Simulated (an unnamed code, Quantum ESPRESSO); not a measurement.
# STM maps of honeycomb BP, 1 layer, part 3 of 3

Aim: filled- and empty-state images of honeycomb BP, 1 layer in the Tersoff-Hamann picture.

Quantum ESPRESSO 7.5; plane-wave DFT, PBE, GBRV ultrasoft pseudopotentials; geometry and cross-check by the unnamed code with PAW datasets.

So far. Step 4 (Potential by pp.x): The vacuum is flat to 0.1 meV/Å, so its level is well defined. Inside the slab the curve depends on the local part of the pseudopotentials; only the vacuum level has a meaning of its own.

## 9. Image for the window 0 to 2.2 eV

Input file ildos3.in:

```
&inputpp
  prefix = 'nscf'
  outdir = './out'
  filplot = 'ildos3.dat'
  plot_num = 10
  emin = -2.3646
  emax = -0.1646
/
```

The run is started by

```bash
> OMP_NUM_THREADS=1 mpirun -n 2 pp.x -in ildos3.in > ildos3.out
```

This step gave:

| Property | Result |
| --- | --- |
| corrugation, 0 to 2.2 eV, current set at 2.5 Å | 0.2605 Å |
| corrugation, 0 to 2.2 eV, current set at 3.5 Å | 0.2445 Å |
| decay constant κ of the states from 0 to 2.2 eV (the density falls as exp(−2κz)) | 1.469 Å⁻¹ |

Window 0 to 2.2 eV. Planar mean of the window's density against height over the top atom:

```tsv
height over the top atom (Å)	planar mean of the window's density (e/Å³)
1.50	0.0113
1.70	0.00676
1.90	0.00395
2.10	0.00228
2.30	0.00130
2.50	7.4e-4
2.70	4.1e-4
2.90	2.3e-4
3.10	1.3e-4
3.30	7.2e-5
3.50	4.0e-5
3.70	2.2e-5
3.90	1.2e-5
4.10	6.7e-6
4.30	3.7e-6
4.50	2.0e-6
4.70	1.1e-6
4.90	6.3e-7
```

Tip height over the top atom over a1 and a2. Window 0 to 2.2 eV about the Fermi level; constant current, set by the mean density at 2.5 Å.

Ten even steps from '0' (2.38 Å) to '9' (2.64 Å):
```
000112344556666655443211000
001123455666776665543211000
011234556777777765543211000
112345667888888766543211000
123456678889888766543211111
234566788999988766543211111
345567899999998765543211112
345678899999988765433221223
456788999999988765432222223
456788999999887654432222234
566789999999876654332222334
567788999988776544332223344
567788898887765443332233344
566788888876655433333333345
566777777766544433333333444
556666666655443333333333344
455566655544433333333333344
445555554443333333333333334
344444443333333333333333333
333333333222223333333222223
222222222222223333332222222
111111112222233333332222211
111111111222333333332221111
000001112223333433332221110
000001112233444444332211100
000001123344445444433211000
000011233445555554433211000
```
Columns: a1 from 0 to 0.963; rows upwards: a2 from 0 to 0.963.

## 10. The same in the unnamed code

A second code with its own PAW datasets, on the same atoms.

Level of this step: plane-wave DFT, PBE, unnamed-code PAW (unnamed code).

Input file input.yaml:

```yaml
crystal:
  lattice:
    - [3.21, 0.0, 0.0]
    - [-1.605, 2.7799415461, 0.0]
    - [0.0, 0.0, 16.0]
  atoms:
    - { symbol: P, position: [0.6666666667, 0.3333333333, 0.5] }
    - { symbol: B, position: [0.3333333333, 0.6666666667, 0.5] }
kpoints:
  mp_grid: { grid: [24, 24, 1] }
hamiltonian:
  xc: pbe
scf:
  occupations: { method: fermi_dirac, width: 0.05 }
  convergence: { dr2_threshold: 1.0e-08 }
output:
  band_densities:
    - { e_range: [-1.0, 0.0] }
    - { e_range: [0.0, 1.0] }
    - { e_range: [-0.3, 0.0] }
    - { e_range: [0.0, 2.2] }
  write_potential: true
  write_density: true
  volumetric_format: npy
```

The run is started by

```bash
> dft run input.yaml --threads 2 --pin off --max-ram 4096MiB --backend cpu --events-out ev --progress --plain --runs-dir out
```

Numbers of over 12 decimals in the logs are rounded to 6 here.

Log:

```text
[...]
Crystal: 2 atoms, lattice volume = 142.778 Å³
Basis set: ecut = 420 eV, 2825 PW (Γ)
Bands: 8, of which v1, the nominal top of the filled ones, is band 4 counted from 1 (3 counted from 0)
Symmetry: 12 space group operations
[...]
k-points: 61 of 576 (time reversal used)
[...]
SCF iter   1: F=—  HF=-911.681899 eV  |F-HF|=—  |Δ(HF+E_count)|=         —  Δρ=1.07e-3  dr2=1.80e-3  ethr=1.77e-3  ⟨swp⟩=7.2  Hψ=5121  notcnv=0
[...]
SCF iter   7: F=-911.683780 eV  HF=-911.683780 eV  |F-HF|=4.14e-10  |Δ(HF+E_count)|=   1.18e-8  Δρ=3.39e-7  dr2=1.94e-10  ethr=3.58e-11  ⟨swp⟩=1.9  Hψ=1951  notcnv=0
SCF 1 converged in 7 iterations: F = -911.683780 eV  dr2 = 1.94e-10
[...]
WARN: The output density's exchange-correlation potential varies sharply where the density is thin. Do not read a vacuum level from v_tot or v_xc, or from such a field of the output density. On a cell that repeats whose density bears no net charge and no dipole along the vacuum's axis use v_es (v_loc + v_h of the components); under efield.dipole_correction with no amplitude use v_es + v_field, which holds any externa [...]
SCF converged after 7 iterations
an eigenvalue changed by more than its tolerance at an iteration that met the thresholds in force, so the SCF went on 1 time: the last check found none over its tolerance
Free energy (F): -911.683780 eV
[...]
Internal energy: -911.683778 eV  (E = F + TS)
E sigma→0 (E₀):  -911.683779 eV
Entropy (-TS):   -0.000001 eV (-0.001 meV/atom)
Fermi energy:    -2.360934 eV
[...]
--- Band table (eV; the first three rows and the last of 61) ---
[...]
--- Band densities, each state counted as filled ---
  window                                       electrons  max residual (eV)  cut levels
  e_range: [-1, 0]                              0.131944             9.5e-6           0
  e_range: [0, 1]                               0.194444             5.6e-5           0
  e_range: [-0.3, 0]                            0.000000                  -           0
  e_range: [0, 2.2]                             0.871528             4.7e-4           0
```

Elapsed: 11 s, on 2 threads; peak memory 0.43 GiB; 21 s of CPU time.

Numbers from this step:

```
free energy                                                                      : -911.6838 eV
Fermi energy                                                                     : -2.361 eV
gap by band count                                                                : 0.8940 eV
corrugation, -1 to 0 eV, current set at 3.5 Å                                    : 0.9706 Å
decay constant κ of the states from -1 to 0 eV (the density falls as exp(−2κz))  : 1.660 Å⁻¹
apparent barrier height (κ/0.512)², -1 to 0 eV                                   : 10.50 eV
corrugation, 0 to 1 eV, current set at 2.5 Å                                     : 0.7561 Å
corrugation, 0 to 1 eV, current set at 3.5 Å                                     : 0.4381 Å
decay constant κ of the states from 0 to 1 eV (the density falls as exp(−2κz))   : 1.579 Å⁻¹
apparent barrier height (κ/0.512)², 0 to 1 eV                                    : 9.499 eV
corrugation, 0 to 2.2 eV, current set at 2.5 Å                                   : 0.2613 Å
corrugation, 0 to 2.2 eV, current set at 3.5 Å                                   : 0.2273 Å
decay constant κ of the states from 0 to 2.2 eV (the density falls as exp(−2κz)) : 1.485 Å⁻¹
apparent barrier height (κ/0.512)², 0 to 2.2 eV                                  : 8.398 eV
```

Tip height over the top atom over a1 and a2. Window -1 to 0 eV about the Fermi level; constant current, set by the mean density at 3.5 Å.

Values in Å, 12 rows by 16 columns, each cell a mean:
```
2.93 3.04 3.20 3.30 3.40 3.45 3.50 3.51 3.51 3.49 3.44 3.37 3.27 3.16 3.00 2.91
3.17 3.22 3.28 3.33 3.39 3.42 3.44 3.44 3.42 3.40 3.35 3.31 3.24 3.19 3.15 3.14
3.35 3.35 3.36 3.37 3.38 3.38 3.38 3.38 3.38 3.37 3.36 3.36 3.35 3.35 3.35 3.35
3.47 3.45 3.41 3.39 3.37 3.36 3.36 3.38 3.40 3.43 3.46 3.48 3.49 3.50 3.50 3.49
3.54 3.50 3.44 3.40 3.37 3.37 3.39 3.43 3.48 3.52 3.56 3.59 3.61 3.61 3.60 3.57
3.56 3.51 3.44 3.40 3.38 3.39 3.45 3.50 3.57 3.61 3.65 3.67 3.68 3.67 3.65 3.62
3.55 3.48 3.41 3.37 3.38 3.43 3.51 3.57 3.64 3.68 3.71 3.72 3.72 3.70 3.66 3.62
3.50 3.42 3.35 3.34 3.40 3.47 3.56 3.62 3.68 3.72 3.74 3.74 3.73 3.70 3.64 3.58
3.40 3.32 3.27 3.31 3.41 3.50 3.59 3.65 3.70 3.73 3.74 3.73 3.70 3.66 3.58 3.51
3.24 3.17 3.19 3.28 3.42 3.51 3.60 3.65 3.69 3.71 3.70 3.68 3.64 3.58 3.48 3.38
3.02 2.99 3.13 3.27 3.42 3.51 3.59 3.63 3.66 3.66 3.64 3.61 3.53 3.45 3.32 3.18
2.82 2.92 3.13 3.28 3.41 3.49 3.55 3.58 3.59 3.58 3.55 3.50 3.40 3.29 3.11 2.94
```
Columns: a1 from 0 to 0.958; rows upwards: a2 from 0 to 0.958.

Tip height over the top atom over a1 and a2. Window 0 to 1 eV about the Fermi level; constant current, set by the mean density at 2.5 Å.

Values in Å, 12 rows by 16 columns, each cell a mean:
```
2.07 2.17 2.31 2.41 2.50 2.56 2.60 2.62 2.62 2.59 2.54 2.48 2.37 2.27 2.13 2.05
2.23 2.33 2.46 2.54 2.61 2.65 2.68 2.68 2.66 2.63 2.56 2.49 2.37 2.27 2.17 2.15
2.38 2.47 2.57 2.63 2.69 2.71 2.72 2.71 2.68 2.64 2.56 2.48 2.37 2.30 2.25 2.29
2.49 2.56 2.64 2.69 2.73 2.74 2.74 2.72 2.67 2.62 2.54 2.46 2.37 2.33 2.34 2.40
2.55 2.61 2.67 2.71 2.73 2.73 2.72 2.69 2.63 2.58 2.50 2.43 2.38 2.37 2.41 2.47
2.58 2.63 2.67 2.69 2.70 2.70 2.67 2.63 2.57 2.52 2.45 2.41 2.39 2.41 2.46 2.51
2.57 2.60 2.63 2.64 2.64 2.62 2.59 2.55 2.50 2.46 2.41 2.40 2.40 2.42 2.47 2.51
2.51 2.54 2.55 2.55 2.54 2.52 2.49 2.46 2.43 2.41 2.39 2.39 2.40 2.42 2.45 2.48
2.42 2.43 2.43 2.43 2.42 2.41 2.40 2.40 2.40 2.40 2.40 2.39 2.39 2.40 2.40 2.41
2.29 2.28 2.28 2.29 2.32 2.34 2.37 2.39 2.41 2.42 2.42 2.41 2.38 2.36 2.33 2.31
2.12 2.12 2.16 2.22 2.30 2.36 2.42 2.45 2.47 2.47 2.46 2.43 2.37 2.32 2.24 2.17
2.01 2.05 2.17 2.27 2.38 2.45 2.51 2.54 2.55 2.54 2.50 2.45 2.37 2.28 2.15 2.06
```
Columns: a1 from 0 to 0.958; rows upwards: a2 from 0 to 0.958.

## 11. Self-consistent run, with degauss = 0.002

A sensitivity test on the input.

Level of this step: plane-wave DFT, PBE, GBRV ultrasoft pseudopotentials (Quantum ESPRESSO 7.5).

Input file scf.w0.in:

```
&control
  prefix = 'scf.w0'
  outdir = './out'
  pseudo_dir = './pseudo'
  calculation = 'scf'
  tprnfor = .true.
/
&system
  ibrav = 0
  nat = 2
  ntyp = 2
  ecutwfc = 40
  ecutrho = 200
  occupations = 'smearing'
  smearing = 'gaussian'
  degauss = 0.002
/
&electrons
  conv_thr = 1e-07
  mixing_beta = 0.4
  electron_maxstep = 120
  mixing_mode = 'local-TF'
/
ATOMIC_SPECIES
  P   30.9738  p_pbe_v1.5.uspp.F.UPF
  B   10.8100  b_pbe_v1.4.uspp.F.UPF
CELL_PARAMETERS angstrom
  3.20999999997226 0.00000000000000 0.00000000000000
  -1.60499999998613 2.77994154612402 0.00000000000000
  0.00000000000000 0.00000000000000 16.00000000000000
ATOMIC_POSITIONS crystal
  P   0.666666666667 0.333333333333 0.500000000000
  B   0.333333333333 0.666666666667 0.500000000000
K_POINTS automatic
  12 12 1 0 0 0
```

The run is started by

```bash
> OMP_NUM_THREADS=1 mpirun -n 2 pw.x -nk 2 -in scf.w0.in > scf.w0.out
```

Log:

```text
[banner, memory and clock lines left out]
Program PWSCF v.7.5 starts
[citation notice left out]

[...]
Message from routine setup:
[...]
bravais-lattice index     =            0
     lattice parameter (alat)  =       6.0660  a.u.
     unit-cell volume          =     963.5123 (a.u.)^3
     number of atoms/cell      =            2
     number of atomic types    =            2
     number of electrons       =         8.00
     number of Kohn-Sham states=            8
     kinetic-energy cutoff     =      40.0000  Ry
     charge density cutoff     =     200.0000  Ry
     scf convergence threshold =      1.0E-07
     mixing beta               =       0.4000
     number of iterations used =            8  local-TF  mixing
     Exchange-correlation=  SLA  PW   PBX  PBC
                           (   1   4   3   4   0   0   0)

[...]
PseudoPot. # 1 for P  read from file:
     ./pseudo/p_pbe_v1.5.uspp.F.UPF
     Pseudo is Ultrasoft + core correction, Zval =  5.0
     Generated by new atomic code, or converted to UPF format
     Using radial grid of  903 points,  6 beta functions with:
                l(1) =   0
                l(2) =   0
                l(3) =   1
                l(4) =   1
                l(5) =   2
                l(6) =   2
     Q(r) pseudized with  8 coefficients,  rinner =    1.300   1.300   1.300
                                                       1.300   1.300

     PseudoPot. # 2 for B  read from file:
     ./pseudo/b_pbe_v1.4.uspp.F.UPF
     Pseudo is Ultrasoft + core correction, Zval =  3.0
     Generated by new atomic code, or converted to UPF format
     Using radial grid of  781 points,  4 beta functions with:
                l(1) =   0
                l(2) =   0
                l(3) =   1
                l(4) =   1
     Q(r) pseudized with  8 coefficients,  rinner =    1.100   1.100   1.100

     atomic species   valence    mass     pseudopotential
     P                 5.00    30.97380     P ( 1.00)
     B                 3.00    10.81000     B ( 1.00)

     12 Sym. Ops. (no inversion) found

[...]
number of k points=    19  Gaussian smearing, width (Ry)=  0.0020
[...]
Dense  grid:    46103 G-vectors     FFT dimensions: (  27,  27, 144)

     Smooth grid:    32857 G-vectors     FFT dimensions: (  25,  25, 125)

     Initial potential from superposition of free atoms

     starting charge       7.9996, renormalised to       8.0000

     negative rho (up, down):  4.814E-05 0.000E+00
     Starting wfcs are    8 randomized atomic wfcs

     Self-consistent Calculation

     iteration #  1     ecut=    40.00 Ry     beta= 0.40
     Davidson diagonalization with overlap
     ethr =  1.00E-02,  avg # of iterations =  5.4

     negative rho (up, down):  6.283E-08 0.000E+00

     total energy              =     -21.93548043 Ry
     estimated scf accuracy    <       0.18306374 Ry

     iteration #  2     ecut=    40.00 Ry     beta= 0.40
[...]
total energy              =     -21.91698988 Ry
     estimated scf accuracy    <       0.07018213 Ry

     iteration #  3     ecut=    40.00 Ry     beta= 0.40
[...]
total energy              =     -21.91797071 Ry
     estimated scf accuracy    <       0.01356875 Ry

     iteration #  4     ecut=    40.00 Ry     beta= 0.40
[...]
total energy              =     -21.91733632 Ry
     estimated scf accuracy    <       0.00322520 Ry

     iteration #  5     ecut=    40.00 Ry     beta= 0.40
[...]
total energy              =     -21.91735820 Ry
     estimated scf accuracy    <       0.00269275 Ry

     iteration #  6     ecut=    40.00 Ry     beta= 0.40
[...]
negative rho (up, down):  1.794E-04 0.000E+00

[...]
total energy              =     -21.91749683 Ry
     estimated scf accuracy    <       0.00067580 Ry

[...]
iteration #  9     ecut=    40.00 Ry     beta= 0.40
[...]
negative rho (up, down):  7.609E-04 0.000E+00

[...]
total energy              =     -21.91752748 Ry
     estimated scf accuracy    <       0.00000935 Ry

     iteration # 10     ecut=    40.00 Ry     beta= 0.40
[...]
c_bands:  1 eigenvalues not converged
[...]
negative rho (up, down):  1.993E-04 0.000E+00

[...]
total energy              =     -21.91753916 Ry
     estimated scf accuracy    <       0.00000228 Ry

     iteration # 11     ecut=    40.00 Ry     beta= 0.40
[...]
negative rho (up, down):  1.257E-04 0.000E+00

[...]
total energy              =     -21.91753963 Ry
     estimated scf accuracy    <       0.00000172 Ry

     iteration # 12     ecut=    40.00 Ry     beta= 0.40
[...]
negative rho (up, down):  1.264E-04 0.000E+00

[...]
End of self-consistent calculation

          k = 0.0000 0.0000 0.0000 (  4057 PWs)   bands (ev):

   -16.5133  -6.9640  -4.4866  -4.4866   0.9326   1.8406   1.8406   2.1195

          k = 0.0000 0.0962 0.0000 (  4083 PWs)   bands (ev):

   -16.4078  -6.8493  -5.0212  -4.6906   1.0507   1.6533   2.2516   2.2695

[...]
the Fermi energy is    -2.4008 ev

!    total energy              =     -21.91754000 Ry
     estimated scf accuracy    <          4.0E-09 Ry
     smearing contrib. (-TS)   =      -0.00000000 Ry
     internal energy E=F+TS    =     -21.91754000 Ry

     The total energy is F=E-TS. E is the sum of the following terms:
     one-electron contribution =     -93.08924064 Ry
     hartree contribution      =      47.68518643 Ry
     xc contribution           =      -8.86013853 Ry
     ewald contribution        =      32.34665274 Ry

     convergence has been achieved in  12 iterations

     negative rho (up, down):  1.264E-04 0.000E+00

     Forces acting on atoms (cartesian axes, Ry/au):

     atom    1 type  1   force =    -0.00000000   -0.00000000    0.00000000
     atom    2 type  2   force =    -0.00000000    0.00000000    0.00000000

     Total force =     0.000000     Total SCF correction =     0.000000

[...]
```

Beside the run it was changed from:

```tsv
quantity	this run	unchanged run	difference
free energy (eV)	-298.2033	-298.2033	-1.4e-7
SCF iterations	12	12
```

The free energy moves by -6.8e-05 meV an atom.

## 12. Results

| Property | Result |
| --- | --- |
| corrugation, -1 to 0 eV, current set at 3.5 Å | 0.98 Å |
| corrugation, 0 to 1 eV, current set at 2.5 Å | 0.76 Å |
| corrugation, 0 to 1 eV, current set at 3.5 Å | 0.43 Å |
| corrugation, 0 to 2.2 eV, current set at 2.5 Å | 0.26 Å |
| corrugation, 0 to 2.2 eV, current set at 3.5 Å | 0.24 Å |

What this shows: The largest range of heights, 0.98 Å, belongs to the window -1 to 0 eV. For filled states (-1 to 0 eV) the brightest point lies 0.0 Å, in the plane, from a top P atom, and the map's contrast (largest over least) is 31. For empty states (0 to 1 eV) the brightest point lies 0.0 Å, in the plane, from a top B atom, and the map's contrast (largest over least) is 6.5. A free electron at the Fermi level would decay with κ = 0.512 √4.67 = 1.11 1/Å; the first window decays with 1.62 1/Å, as deeper states and momentum along the surface both add to κ. Corrugations from the two codes differ by at most 0.02 Å. The images are Tersoff-Hamann maps for an s-wave tip at heights below those of a real microscope, with no tip-induced band bending. The Fermi level lies inside the gap, where the smearing puts it; windows count from there.

[Logs are printed without paths, hosts, clocks, repeated set-up lines and the standing remarks that a program may print on its own settings, such as how far it seeks lower states.]

[Hosts, paths, dates, database ids (printed as entryN), source tags and the programs' standing remarks are cut or masked in the printed files.]

[Maps of the electrostatic potential energy from the unnamed code leave out the sawtooth potential of an applied field or a dipole correction, so their vacuum need not be flat; planar profiles and work functions include it.]
